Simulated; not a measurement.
# Simulated STM of Rh(110)-(3x1)-Pb, top site, part 3 of 3

Wanted: filled- and empty-state images of Rh(110)-(3x1)-Pb, top site.

Plane-wave DFT, PBE, built-in PAW (the session's first sound run).

So far, work function, upper face (eV): step 2 (relaxing the slab) 3.89; step 3 (images and spectra) 3.88.

## Step 4: The same run with other settings

Level of this step: plane-wave DFT, PBE, built-in PAW; Tersoff-Hamann images.

A run with a changed input: it repeats the earlier run that gave the images with kpoints.mp_grid.grid from [16, 8, 1] to [4, 2, 1]; its output block differs too.

input.yaml reads:

```yaml
crystal:
  lattice:
    - [3.8, 0.0, 0.0]
    - [0.0, 8.0610173055, 0.0]
    - [0.0, 0.0, 25.3110467768]
  atoms:
    - { symbol: Rh, position: [0.0, 0.0, 0.3358217491] }
    - { symbol: Rh, position: [0.0, 0.33333333, 0.3358217491] }
    - { symbol: Rh, position: [0.0, 0.66666667, 0.3358217491] }
    - { symbol: Rh, position: [0.5, 0.16666667, 0.3889014536] }
    - { symbol: Rh, position: [0.5, 0.5, 0.3889014536] }
    - { symbol: Rh, position: [0.5, 0.83333333, 0.3889014536] }
    - { symbol: Rh, position: [0.0, 0.0, 0.438823838] }
    - { symbol: Rh, position: [0.0, 0.3336127409, 0.4410254393] }
    - { symbol: Rh, position: [0.0, 0.6663872591, 0.4410254393] }
    - { symbol: Rh, position: [0.5, 0.1651451494, 0.4980518304] }
    - { symbol: Rh, position: [0.5, 0.5, 0.4990017308] }
    - { symbol: Rh, position: [0.5, 0.8348548506, 0.4980518304] }
    - { symbol: Rh, position: [0.0, 0.0, 0.5462058479] }
    - { symbol: Rh, position: [0.0, 0.3341732356, 0.5460839229] }
    - { symbol: Rh, position: [0.0, 0.6658267644, 0.5460839229] }
    - { symbol: Pb, position: [0.0, 0.0, 0.646781159] }
kpoints:
  mp_grid: { grid: [4, 2, 1] }
hamiltonian:
  xc: pbe
scf:
  occupations: { method: fermi_dirac, width: 0.05 }
  convergence: { dr2_threshold: 1.0e-09 }
  n_extra_bands: 31
efield:
  axis: 3
  dipole_correction: true
  ramp_position: 0.97
  ramp_width: 0.06
output:
  band_densities: [{ e_range: [-1.0, 0] }, { e_range: [0, 1.0] }]
  write_potential: true
  write_density: true
  volumetric_format: npy
```

Run with:

```bash
> dft run input.yaml --threads 4 --pin off --max-ram 6144MiB --backend cpu --events-out ev --progress --plain --runs-dir out
```

Numbers of over 12 decimals in the logs are rounded to 6 here.

What it wrote:

```text
[...]
Crystal: 16 atoms, lattice volume = 775.325 Å³
Basis set: ecut = 420 eV, 15235 PW (Γ)
Bands: 166, of which v1, the nominal top of the filled ones, is band 135 counted from 1 (134 counted from 0)
Symmetry: 4 space group operations
[...]
k-points: 6 of 8
[...]
SCF iter   1: F=—  HF=-107940.660246 eV  |F-HF|=—  |Δ(HF+E_count)|=         —  Δρ=1.15e-2  dr2=5.70e0  ethr=1.77e-3  p=0.139 e·Å  D=3.25e-2 V/Å  ΔV_dip=-0.82 eV  dr2_dipole=1.63e0  V_vac-E_F(+/−)=3.69/4.51 eV  ⟨swp⟩=8.0  Hψ=4283  notcnv=0  defer=7
[...]
SCF iter  13: F=-107940.603615 eV  HF=-107940.603615 eV  |F-HF|=1.66e-9  |Δ(HF+E_count)|=   8.16e-9  Δρ=1.63e-7  dr2=4.86e-10  ethr=1.00e-12  p=0.119 e·Å  D=2.78e-2 V/Å  ΔV_dip=-0.70 eV  dr2_dipole=5.21e-12  V_vac-E_F(+/−)=3.87/4.57 eV  ⟨swp⟩=13.0  Hψ=3458  notcnv=0
SCF 1 converged in 13 iterations: F = -107940.603615 eV  dr2 = 4.86e-10
[...]
WARN: The output density's exchange-correlation potential varies sharply where the density is thin. Do not read a vacuum level from v_tot or v_xc, or from such a field of the output density. On a cell that repeats whose density bears no net charge and no dipole along the vacuum's axis use v_es (v_loc + v_h of the components); under efield.dipole_correction with no amplitude use v_es + v_field, which holds any externa [...]
SCF converged after 13 iterations
Free energy (F): -107940.603615 eV
[...]
Internal energy: -107940.332853 eV  (E = F + TS)
E sigma→0 (E₀):  -107940.468234 eV
Entropy (-TS):   -0.270762 eV (-16.923 meV/atom)
Fermi energy:    3.422344 eV
Dipole field:    D = 0.027790 V/Å  (p = 0.119072 e·Å, saw-weighted, corrected)
Work function:   Φ+ = 3.8670 eV   Φ− = 4.5704 eV
[...]
--- Band table (eV; the first three rows and the last of 6) ---
  k-point 0: bands = [... 131 lower, 3.3559, 3.4711, 3.4726, 3.5008, 3.6239, 3.6413, 3.7370, 3.7693, ... 27 higher]
  k-point 1: bands = [... 131 lower, 3.2034, 3.2819, 3.3538, 3.3668, 3.4793, 3.4898, 3.7071, 3.7325, ... 27 higher]
  k-point 2: bands = [... 131 lower, 3.2869, 3.3364, 3.3871, 3.4098, 3.4341, 3.4782, 3.5541, 3.5554, ... 27 higher]
  k-point 5: bands = [... 131 lower, 2.9800, 3.1964, 3.3610, 3.4230, 3.4570, 3.5406, 3.8612, 3.9261, ... 27 higher]
--- Band densities, each state counted as filled ---
  window                                       electrons  max residual (eV)  cut levels
  e_range: [-1, 0]                             26.500000             2.8e-6           0
  e_range: [0, 1]                              24.250000             9.8e-5           0
```

Elapsed: 36 s, on 4 threads of Arm Neoverse V1, shared host; peak memory 2.3 GiB.

```
                      quantity  this run  earlier run  difference
work function, upper face (eV)     3.867        3.875     -0.0084
work function, lower face (eV)     4.570        4.547       0.023
 dipole along the normal (e·Å)    0.1191       0.1137      0.0053
  decay constant at -1 V (Å⁻¹)     1.128        1.131     -0.0030
  decay constant at +1 V (Å⁻¹)     1.054        1.024       0.030
```

What moves beyond 0.01 in its unit (for the dipole 0.5 % and 5e-5 e·Å): dipole along the normal (+0.00533 e·Å), decay constant at +1 V (+0.03 Å⁻¹) and work function, lower face (+0.0231 eV).

The change shows in the results, which are not taken further.

## Step 5: Varying the input

Another changed input: it repeats the earlier run that gave the images with total_charge to 1, scf.occupations.width from 0.05 removed and scf.occupations.method from fermi_dirac to tetrahedron; its output block differs too.

input.yaml, as its differences from that of step 4:

```diff
@@ -23,3 +23,3 @@
 kpoints:
-  mp_grid: { grid: [4, 2, 1] }
+  mp_grid: { grid: [16, 8, 1] }
 hamiltonian:
@@ -27,3 +27,3 @@
 scf:
-  occupations: { method: fermi_dirac, width: 0.05 }
+  occupations: { method: tetrahedron }
   convergence: { dr2_threshold: 1.0e-09 }
@@ -40 +40,2 @@
   volumetric_format: npy
+total_charge: 1
```

What it wrote:

```text
Error: efield: with total_charge ≠ 0 without external_charges — the saw-weighted dipole of a charged cell depends on the ramp position (the isolated-slab reference a dipole correction restores does not exist for a charged slab), so the field energy is ill-defined under the jellium convention; neutralise the cell or drop the efield: block, which crystal.periodic lets a charged slab do
```

Elapsed: 0.04 s, on 4 threads; peak memory 0.032 GiB.

The input was rejected at the start.

The program's message: “Error: efield: with total_charge ≠ 0 without external_charges — the saw-weighted dipole of a charged cell depends on the ramp position (the isolated-slab reference a dipole correction restores does no …”

## Step 6: Results

| Quantity | Value |
| --- | --- |
| work function | 3.88 eV |
| filled states, sample bias -0.3 V, setpoint the mean density at 5 Å | corrugation 1.6 Å, highest over Pb |
| filled states, sample bias -1 V, setpoint the mean density at 5 Å | corrugation 1.6 Å, highest over Pb |
| filled states, sample bias -2 V, setpoint the mean density at 5 Å | corrugation 1.6 Å, highest over Pb |
| empty states, sample bias +0.3 V, setpoint the mean density at 5 Å | corrugation 1.3 Å, highest over Pb |
| empty states, sample bias +1 V, setpoint the mean density at 5 Å | corrugation 0.83 Å, highest over Pb |
| empty states, sample bias +2 V, setpoint the mean density at 5 Å | corrugation 1.1 Å, highest over Pb |

**Reading.** The bright spots lie over Pb in the filled states and over Pb in the empty states, with corrugations from 0.83 to 1.6 Å. Between 3 and 5 Å the density falls as exp(−2κz) with κ from 0.90 to 1.17 Å⁻¹, so the current drops by a factor of 6.1 to 10 per ångström. The Tersoff-Hamann model takes an s-wave tip and leaves out forces between tip and sample. The in-plane cell was held at the value typed in, not relaxed. Spin-orbit coupling is left out, which matters for the bands of elements this heavy.

[Logs are printed without paths, hosts, clocks, repeated set-up lines and the standing remarks that a program may print on its own settings, such as how far it seeks lower states.]

[Hosts, paths, dates, database ids (printed as entryN), source tags and the programs' standing remarks are cut or masked in the printed files.]
